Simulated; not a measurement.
**The H-GaN-H chair bilayer (AA) under a gate**

Wanted: Fermi level and gate voltage of the H-GaN-H chair bilayer (AA) as it is charged.

Main program and level: unnamed code; plane-wave DFT, PBE-D3(BJ), built-in PAW.

### 1. The starting structure

The cell holds 8 atoms: 4 H, 2 N and 2 Ga. Cell: a = 3.184 Å, b = 3.184 Å, c = 48.387 Å, α = 90.0°, β = 90.0°, γ = 120.0°. Regions: layer 1: H-GaN-H chair, 4 atoms (2 H, 1 N and 1 Ga); layer 2: H-GaN-H chair, 4 atoms (2 H, 1 N and 1 Ga). Vacuum lies along c.

### 2. Relaxation

The starting cell is a guess, so the in-plane lattice and the atoms are relaxed first, with the slab cut off from its images along the normal.

Input file input.yaml:

```yaml
crystal:
  lattice:
    - [3.1845, 0.0, 0.0]
    - [-1.59225, 2.7578578984, 0.0]
    - [0.0, 0.0, 48.3866666667]
  atoms:
    - { symbol: H, position: [0.6666666667, 0.3333333333, 0.4102369799] }
    - { symbol: "N", position: [0.6666666667, 0.3333333333, 0.4313171673] }
    - { symbol: Ga, position: [0.3333333333, 0.6666666667, 0.444612841] }
    - { symbol: H, position: [0.3333333333, 0.6666666667, 0.4762331221] }
    - { symbol: H, position: [0.6666666667, 0.3333333333, 0.5237668779] }
    - { symbol: "N", position: [0.6666666667, 0.3333333333, 0.5448470653] }
    - { symbol: Ga, position: [0.3333333333, 0.6666666667, 0.558142739] }
    - { symbol: H, position: [0.3333333333, 0.6666666667, 0.5897630201] }
  periodic: [true, true, false]
kpoints:
  mp_grid: { grid: [12, 12, 1] }
hamiltonian:
  xc: pbe
  dispersion: d3bj
scf:
  occupations: { method: fermi_dirac, width: 0.05 }
  convergence: { dr2_threshold: 1.0e-09 }
relax:
  f_tol: 0.004
  max_steps: 90
  cell: {}
output:
  write_potential: true
  write_density: true
  volumetric_format: npy
```

The run is started by

```
$ dft run input.yaml --threads 4 --pin off --max-ram 12288MiB --backend cpu --events-out ev --progress --plain --runs-dir out
```

Numbers of over 12 decimals in the logs are rounded to 6 here.

Output:

```text
Warning: relax.cell: scf.convergence.dr2_threshold = 1e-9 eV is looser than the 2.29100643825e-10 eV advised for a relaxation that steers and ends on the stress (1e-10 eV for each atom of the cell: 8, times the square of relax.cell.stress_2d_tol = 0.05 N/m over 18.7 Å (the atoms' height at the walk's start and 5 Å past either face), 2.676e-2 GPa, over a crystal's default 0.05). What an SCF threshold leaves in a stress goes as its square root, and in the free energy as the threshold itself, and one threshold admits the most on a small cell: [figures from the program's tests cut] Set scf.convergence.dr2_threshold to 2.29100643825e-10 eV or tighter. [rest of the remark cut]
Engine: dft, aarch64-unknown-linux-gnu
Pseudopotentials: kind: paw
Pseudopotential: H, paw, valence charge 1, recommended cutoff 420 eV (normal), H.paw
Pseudopotential: N, paw, valence charge 5, recommended cutoff 420 eV (normal), N.paw
Pseudopotential: Ga, paw, valence charge 13, recommended cutoff 420 eV (normal), Ga.paw
Functional definition: PBE
  parameter kappa = 0.804
  parameter beta = 0.066725
  exchange = pbe_x(kappa = kappa, mu = beta*pi^2/3)
  correlation = pbe_c(beta = beta)
Crystal: 8 atoms, lattice volume = 424.951 Å³
Basis set: ecut = 420 eV, 8381 PW (Γ), exchange–correlation on 48×48×648 points (8 copies of the dense FFT grid, shifted against one another)
Bands: 28, of which v1, the nominal top of the filled ones, is band 20 counted from 1 (19 counted from 0)
Symmetry: 6 space group operations
Space group: P3m1 (ITA 156), of the structure as read, at distance tolerance 7.5e-5 Å
k-points: 19 of 144 (time reversal used)
Non-local potential: H, projectors of the file, l = 0: 2, l = 1: 1
Non-local potential: N, projectors of the file, l = 0: 2, l = 1: 2, l = 2: 1
Non-local potential: Ga, projectors of the file, l = 0: 2, l = 1: 2, l = 2: 3, l = 3: 1
PAW form: soft (Blöchl's): semilocal exchange-correlation on the pseudo side does not see the compensation charge
PAW one-centre angular grid: H, 110 points (default); XC on 64 Gauss nodes
PAW one-centre angular grid: N, 110 points (default); XC on 64 Gauss nodes
PAW one-centre angular grid: Ga, 590 points (default); XC on 64 Gauss nodes
Initial density: superposition of atomic densities (neutral atoms: chi_scale 0, normalization atom), corrected by the library's trained network
Initial wavefunctions: pseudopotential atomic-orbital guess
Functional: x = pbe(κ = 0.804, μ = 0.219515), c = pbe(β = 0.066725)
SCF iter   1: F=—  HF=-8399.870360 eV  |F-HF|=—  |Δ(HF+E_count)|=         —  Δρ=1.46e-3  dr2=1.79e-1  ethr=1.77e-3  ⟨swp⟩=11.4  Hψ=3626  notcnv=0  defer=18
preconditioner: auto → Resta (q_TF=auto, 1.840 Å⁻¹)  ε∞=1.5  [insulator: Δε(μ)=1.717 eV  Ē_g=15.532 eV  σ=0.050 eV  W_gap=1.00  n_scr=28 (ndim 8)  ℏωp=11.4 eV  f_vac=0.773  D(μ)=0.00/eV (n_scr^D=0)  ε∞_Penn≈1.5  vacuum switching on, ρ_ref=1.7e-2 e/Å³]
SCF iter   2: F=—  HF=-8399.836375 eV  |F-HF|=—  |Δ(HF+E_count)|=   3.40e-2  Δρ=2.89e-3  dr2=7.68e-1  ethr=4.48e-4  ⟨swp⟩=4.6  Hψ=1024  notcnv=0  defer=41  recentre
preconditioner: auto → LDOS  [metal: Δε(μ)=0.148 eV  Ē_g=14.602 eV  σ=0.050 eV  W_gap=0.48  n_scr=28 (ndim 8)  ℏωp=11.4 eV  f_vac=0.774  D(μ)=1.63/eV (n_scr^D=12)  β→1.0]
SCF iter   3: F=—  HF=-8399.846877 eV  |F-HF|=—  |Δ(HF+E_count)|=   1.05e-2  Δρ=9.60e-4  dr2=1.20e-1  ethr=4.48e-4  ⟨swp⟩=4.1  Hψ=994  notcnv=0  defer=42
SCF iter   4: F=—  HF=-8399.819720 eV  |F-HF|=—  |Δ(HF+E_count)|=   2.72e-2  Δρ=6.96e-4  dr2=5.22e-2  ethr=3.00e-4  ⟨swp⟩=3.8  Hψ=895  notcnv=0  defer=41
SCF iter   5: F=—  HF=-8399.810774 eV  |F-HF|=—  |Δ(HF+E_count)|=   8.95e-3  Δρ=6.98e-4  dr2=3.94e-2  ethr=1.31e-4  ⟨swp⟩=4.6  Hψ=814  notcnv=0  defer=41
SCF iter   6: F=—  HF=-8399.809783 eV  |F-HF|=—  |Δ(HF+E_count)|=   9.90e-4  Δρ=2.93e-4  dr2=8.25e-3  ethr=9.86e-5  ⟨swp⟩=2.5  Hψ=782  notcnv=0  defer=42
SCF iter   7: F=—  HF=-8399.809384 eV  |F-HF|=—  |Δ(HF+E_count)|=   4.00e-4  Δρ=2.01e-4  dr2=4.93e-3  ethr=2.06e-5  ⟨swp⟩=1.9  Hψ=664  notcnv=0  defer=42
SCF iter   8: F=—  HF=-8399.809126 eV  |F-HF|=—  |Δ(HF+E_count)|=   2.58e-4  Δρ=1.15e-4  dr2=1.98e-3  ethr=1.23e-5  ⟨swp⟩=1.9  Hψ=537  notcnv=0  defer=42
SCF iter   9: F=—  HF=-8399.808989 eV  |F-HF|=—  |Δ(HF+E_count)|=   1.37e-4  Δρ=3.80e-5  dr2=1.30e-4  ethr=4.94e-6  ⟨swp⟩=1.4  Hψ=499  notcnv=0  defer=42
SCF iter  10: F=—  HF=-8399.808981 eV  |F-HF|=—  |Δ(HF+E_count)|=   7.46e-6  Δρ=1.44e-5  dr2=1.27e-5  ethr=3.25e-7  ⟨swp⟩=2.0  Hψ=553  notcnv=0  defer=42
SCF iter  11: F=—  HF=-8399.808991 eV  |F-HF|=—  |Δ(HF+E_count)|=   9.65e-6  Δρ=5.57e-5  dr2=3.36e-4  ethr=3.17e-8  ⟨swp⟩=3.0  Hψ=840  notcnv=0  defer=42
SCF iter  12: F=—  HF=-8399.808969 eV  |F-HF|=—  |Δ(HF+E_count)|=   2.20e-5  Δρ=3.81e-6  dr2=3.71e-7  ethr=3.17e-8  ⟨swp⟩=2.7  Hψ=721  notcnv=0  defer=42
SCF iter  13: F=—  HF=-8399.808973 eV  |F-HF|=—  |Δ(HF+E_count)|=   3.73e-6  Δρ=1.68e-6  dr2=1.78e-7  ethr=9.27e-10  ⟨swp⟩=2.7  Hψ=893  notcnv=0  defer=42
SCF iter  14: F=—  HF=-8399.808973 eV  |F-HF|=—  |Δ(HF+E_count)|=   4.72e-9  Δρ=5.92e-7  dr2=3.60e-8  ethr=4.46e-10  ⟨swp⟩=1.3  Hψ=501  notcnv=0  defer=42
SCF iter  15: F=—  HF=-8399.808973 eV  |F-HF|=—  |Δ(HF+E_count)|=   5.76e-9  Δρ=3.58e-7  dr2=3.47e-9  ethr=9.01e-11  ⟨swp⟩=1.6  Hψ=545  notcnv=0  defer=42
SCF iter  16: F=-8399.808973 eV  HF=-8399.808973 eV  |F-HF|=3.49e-10  |Δ(HF+E_count)|=  2.91e-10  Δρ=2.01e-7  dr2=6.23e-10  ethr=2.50e-12  ⟨swp⟩=9.9  Hψ=3425  notcnv=0
SCF 1 converged in 16 iterations: F = -8399.808973 eV  dr2 = 6.23e-10
  greatest PAW one-centre occupation: 0.995 electrons in one spin orbital (limit 2), on the Ga atom at site 2 (counted from 0), in its partial waves of l = 2
relax step   1: F+E_penalty+E_count = -8399.80897272 eV  Δ(F+E_penalty+E_count) = +0.000e0 eV  max|allowed force component| = 9.484e-1 eV/Å  Δτ_max = 0.0000 Å  P = +4.069 N/m  Ω = 424.951 Å³  fix = [c, alpha, beta]  reactions: c +0.000 N/m  (16 SCF iters, accepted)
Crystal: 8 atoms, lattice volume = 422.469 Å³
Basis set: ecut = 420 eV, 8273 PW (Γ), exchange–correlation on 48×48×648 points (8 copies of the dense FFT grid, shifted against one another)
Initial density: handed on by an earlier stage of this run
Initial wavefunctions: those handed on with the density
iter 1 solved again at ethr=1.62e-3 eV; its pass at ethr=3.10e-3 eV (dr2=6.47e-1 eV) is discarded
SCF iter   1: F=—  HF=-8400.081028 eV  |F-HF|=—  |Δ(HF+E_count)|=         —  Δρ=1.57e-2  dr2=6.85e-1  ethr=1.62e-3  ⟨swp⟩=2.1  Hψ=4083  notcnv=0
[...]
relax step   7: F+E_penalty+E_count = -8399.95642777 eV  Δ(F+E_penalty+E_count) = -2.943e-3 eV  max|allowed force component| = 1.405e-3 eV/Å  Δτ_max = 0.0000 Å  P = +0.052 N/m  Ω = 430.412 Å³  fix = [c, alpha, beta]  reactions: c +0.000 N/m  stress off target by 5.16e-2 N/m on what of the cell is left free  SCF on the basis re-selected at this cell (its energy is not comparable with the rows above)  (12 SCF iters)
[...]
relax step   8: F+E_penalty+E_count = -8399.95633473 eV  Δ(F+E_penalty+E_count) = +9.305e-5 eV  max|allowed force component| = 1.249e-3 eV/Å  Δτ_max = 0.0014 Å  P = +0.006 N/m  Ω = 430.617 Å³  energy of the carried Pulay correction = -1.006e-4 eV  fix = [c, alpha, beta]  reactions: c +0.000 N/m  (8 SCF iters, accepted)
iter 1 solved again at ethr=4.88e-7 eV; its pass at ethr=3.10e-3 eV (dr2=1.95e-4 eV) is discarded
SCF iter   1: F=—  HF=-8399.955265 eV  |F-HF|=—  |Δ(HF+E_count)|=         —  Δρ=4.49e-5  dr2=3.64e-5  ethr=4.88e-7  ⟨swp⟩=5.1  Hψ=5959  notcnv=0
preconditioner: auto → LDOS  [metal: Δε(μ)=0.094 eV  Ē_g=14.656 eV  σ=0.050 eV  W_gap=0.40  n_scr=28 (ndim 8)  ℏωp=11.3 eV  f_vac=0.787  D(μ)=0.21/eV (n_scr^D=4)  β→1.0]
SCF iter   2: F=—  HF=-8399.956447 eV  |F-HF|=—  |Δ(HF+E_count)|=   1.18e-3  Δρ=2.40e-5  dr2=2.96e-5  ethr=9.10e-8  ⟨swp⟩=2.9  Hψ=833  notcnv=0
SCF iter   3: F=—  HF=-8399.956383 eV  |F-HF|=—  |Δ(HF+E_count)|=   6.36e-5  Δρ=7.80e-6  dr2=3.03e-6  ethr=7.40e-8  ⟨swp⟩=2.1  Hψ=655  notcnv=0  defer=4
SCF iter   4: F=—  HF=-8399.956424 eV  |F-HF|=—  |Δ(HF+E_count)|=   4.09e-5  Δρ=5.62e-6  dr2=2.48e-6  ethr=7.58e-9  ⟨swp⟩=1.8  Hψ=596  notcnv=0  defer=4
SCF iter   5: F=—  HF=-8399.956428 eV  |F-HF|=—  |Δ(HF+E_count)|=   3.73e-6  Δρ=4.28e-6  dr2=1.27e-6  ethr=6.19e-9  ⟨swp⟩=1.1  Hψ=530  notcnv=0  defer=4
SCF iter   6: F=—  HF=-8399.956433 eV  |F-HF|=—  |Δ(HF+E_count)|=   5.54e-6  Δρ=2.91e-6  dr2=5.16e-7  ethr=3.17e-9  ⟨swp⟩=1.4  Hψ=541  notcnv=0  defer=4
SCF iter   7: F=—  HF=-8399.956448 eV  |F-HF|=—  |Δ(HF+E_count)|=   1.47e-5  Δρ=4.40e-7  dr2=1.95e-9  ethr=1.29e-9  ⟨swp⟩=2.1  Hψ=598  notcnv=0  defer=4
SCF iter   8: F=—  HF=-8399.956448 eV  |F-HF|=—  |Δ(HF+E_count)|=   2.07e-7  Δρ=2.48e-7  dr2=6.33e-9  ethr=2.50e-12  ⟨swp⟩=18.8  Hψ=4752  notcnv=0
iter 9 met the thresholds in force, and the SCF goes on: an eigenvalue changes by 4.15 meV, over its tolerance of 1.10 meV (output.eigenvalues, Limitations)
SCF iter   9: F=-8399.956448 eV  HF=-8399.956448 eV  |F-HF|=3.12e-8  |Δ(HF+E_count)|=   3.50e-7  Δρ=1.11e-7  dr2=1.57e-10  ethr=2.50e-12  ⟨swp⟩=12.2  Hψ=3912  notcnv=0
iter 10 met the thresholds in force, and the SCF goes on: an eigenvalue changes by 2.41 meV, over its tolerance of 1.04 meV (output.eigenvalues, Limitations)
SCF iter  10: F=-8399.956448 eV  HF=-8399.956448 eV  |F-HF|=1.51e-8  |Δ(HF+E_count)|=   1.61e-8  Δρ=2.82e-8  dr2=1.82e-11  ethr=1.00e-12  ⟨swp⟩=8.5  Hψ=3326  notcnv=0
Mixer restart at iter 10: flushing history
SCF iter  11: F=-8399.956448 eV  HF=-8399.956448 eV  |F-HF|=2.80e-10  |Δ(HF+E_count)|=   1.53e-8  Δρ=5.30e-8  dr2=2.61e-10  ethr=1.00e-12  ⟨swp⟩=9.6  Hψ=3247  notcnv=0
SCF 9 converged in 11 iterations: F = -8399.956448 eV  dr2 = 2.61e-10
relax step   9: F+E_penalty+E_count = -8399.95644803 eV  Δ(F+E_penalty+E_count) = -1.133e-4 eV  max|allowed force component| = 1.250e-3 eV/Å  Δτ_max = 0.0000 Å  P = +0.007 N/m  Ω = 430.617 Å³  fix = [c, alpha, beta]  reactions: c +0.000 N/m  stress off target by 6.79e-3 N/m on what of the cell is left free  SCF on the basis re-selected at this cell (its energy is not comparable with the rows above)  (11 SCF iters)
basis re-selected at this cell: Δ(F+E_penalty+E_count) = -1.133e-4 eV, ΔP = +0.001 N/m vs the last step (what re-selecting the basis moved, of the pressure what is left beyond the Pulay correction that the steps carried, after the strain that the cell walked since its last selection, with what the two solves' SCF thresholds leave and, on support functions, any second-order correction that the steps lacked; it is no m [...]
WARN: The output density's exchange-correlation potential varies sharply where the density is thin. Do not read a vacuum level from v_tot or v_xc, or from such a field of the output density. On a cell that repeats whose density bears no net charge and no dipole along the vacuum's axis use v_es (v_loc + v_h of the components); under efield.dipole_correction with no amplitude use v_es + v_field, which holds any externa [...]
SCF converged after 11 iterations
an eigenvalue changed by more than its tolerance at an iteration that met the thresholds in force, so the SCF went on 2 times, its first undamped step at iteration 10: the last check found none over its tolerance
Free energy (F): -8399.956448 eV
Harris-Foulkes:  -8399.956448 eV  (|F-HF|=2.80e-10)
Internal energy: -8399.954683 eV  (E = F + TS)
E sigma→0 (E₀):  -8399.955565 eV
Entropy (-TS):   -0.001765 eV (-0.221 meV/atom)
Fermi energy:    -4.347007 eV
--- Per-component energies (eV) ---
  E_band       = -588.492246
  E_kinetic    = 547.770355
  E_local      = -155143.576534  (includes V_loc(G=0)·N_el)
  E_nonlocal   = 951.358213
  E_hartree    = 77119.872606
  E_xc         = -292.553178
  E_vxc        = -312.947754  (∫ρ·V_xc dr)
  E_paw        = -4239.065782  (= ΣΔE_a)
  E_vpaw       = -870.835758  (= ΣTr[D̂ρ^β])
  E_aug_tail   = -0.005005  (compensation charges beyond the density's cutoff)
  E_ewald      = 72656.971363
  E_disp       = -0.726720  (pairwise vdW)
  E_smearing   = -0.001765  (= −TS)
  E_closure    = 0.000000  (closes the sum)
  Σ components = -8399.956448   (vs F -8399.956448, Δ=0.00e0)
--- Forces (eV/Å), atoms counted from 1 ---
  atom   1  H      0.00000000    -0.00000000    -0.00095066
  atom   2  N      0.00000000    -0.00000000    -0.00025315
  atom   3  Ga     0.00000000    -0.00000000     0.00112973
  atom   4  H      0.00000000     0.00000000    -0.00007249
  atom   5  H     -0.00000000    -0.00000000    -0.00076966
  atom   6  N      0.00000000     0.00000000    -0.00052074
  atom   7  Ga     0.00000000    -0.00000000     0.00125078
  atom   8  H     -0.00000000     0.00000000     0.00019373
  max |Σ_I F_I| component: 7.55e-6 eV/Å
--- 2D stress c σ (N/m, compression-positive) ---
        0.006789      -0.000000      -0.000000
        0.000000       0.006789      -0.000000
       -0.000000      -0.000000       0.000000
  P = ½ c Tr σ = 0.0068 N/m
--- Band table (eV; the first three rows and the last of 19) ---
  k-point 0: bands = [... 16 lower, -7.3289, -6.0772, -4.4356, -4.4356, -4.3261, -3.1498, -2.7500, -2.2460, ... 4 higher]
  k-point 1: bands = [... 16 lower, -7.4225, -6.0543, -4.8574, -4.5292, -4.1085, -2.9724, -2.5620, -2.0605, ... 4 higher]
  k-point 2: bands = [... 16 lower, -7.6679, -6.2091, -5.5473, -4.7745, -3.6583, -2.5279, -2.0831, -1.5457, ... 4 higher]
  k-point 18: bands = [... 16 lower, -8.9645, -7.9565, -7.6849, -4.9679, -0.8897, -0.0676, 1.1661, 1.4293, ... 4 higher]
  the weakly bound empty levels are not read free of the cell's end (no_gap_told)
--- Relaxed structure (7 steps of the walk, 7 accepted, 2 SCFs on fresh bases) ---
  F+E_penalty+E_count = -8399.95644803 eV   max|allowed force component| = 1.250e-3 eV/Å   (the final SCF, on the basis selected at the relaxed cell)
  cell:  # Å, volume = 430.6168 Å³
    - [3.205659, 7.830416923637084e-19, 0]
    - [-1.602830, 2.776182, 0]
    - [0, 0, 48.3866666667]
  atoms:
    - { symbol: H, position: [0.666667, 0.333333, 0.416312] }
    - { symbol: N, position: [0.666667, 0.333333, 0.437486] }
    - { symbol: Ga, position: [0.333333, 0.666667, 0.452335] }
    - { symbol: H, position: [0.333333, 0.666667, 0.484357] }
    - { symbol: H, position: [0.666667, 0.333333, 0.515821] }
    - { symbol: N, position: [0.666667, 0.333333, 0.536979] }
    - { symbol: Ga, position: [0.333333, 0.666667, 0.551821] }
    - { symbol: H, position: [0.333333, 0.666667, 0.583809] }
```

Run time: 55 s. Hardware: 4 threads of Arm Neoverse V2, shared host; peak memory 0.8 GiB.

Relaxation path:

```
step  energy less that of the first step (eV)  largest force component (eV/Å)  volume (Å³)
   1                                   0.0000                          0.9484       424.95
   2                                  -0.1246                          0.1528       422.47
   3                                  -0.1436                          0.0598       427.75
   4                                  -0.1442                          0.0176       430.63
   5                                  -0.1444                          0.0095       430.56
   6                                  -0.1445                          0.0012       430.41
  7*                                  -0.1475                          0.0014       430.41
   8                                  -0.1474                          0.0012       430.62
  9*                                  -0.1475                          0.0013       430.62
```

Relaxation steps marked * repeat the geometry before them on a plane-wave basis chosen anew for their cell, so energy and pressure can jump there.

Forces are held to the 6 operations that the run works with; a distortion that breaks them can't arise in this run.

```
cell as run  before  after  change
      a (Å)   3.184  3.206  +0.7 %
      b (Å)   3.184  3.206  +0.7 %
```

The atoms that moved most (Å, along periodic axes as changes of fractional coordinates times the final cell, across vacuum about the mean position):

```
atom     dx     dy      dz  length
  H4  0.000  0.000   0.393   0.393
  H5  0.000  0.000  -0.384   0.384
  N6  0.000  0.000  -0.381   0.381
 Ga3  0.000  0.000   0.374   0.374
 Ga7  0.000  0.000  -0.306   0.306
  N2  0.000  0.000   0.298   0.298
  H1  0.000  0.000   0.294   0.294
  H8  0.000  0.000  -0.288   0.288
```

This step gave:

```yaml
energy_at_zero_smearing: -8399.9556 eV
```

The lattice constant a goes from 3.184 to 3.206 Å.

(Part 1 of 3 ends here.)

[Logs are printed without paths, hosts, clocks, repeated set-up lines and the standing remarks that a program may print on its own settings, such as how far it seeks lower states.]

[Hosts, paths, dates, database ids (printed as entryN), source tags and the programs' standing remarks are cut or masked in the printed files.]

[Maps of the electrostatic potential energy from the program leave out the sawtooth potential of an applied field or a dipole correction, so their vacuum need not be flat; planar profiles and work functions include it.]
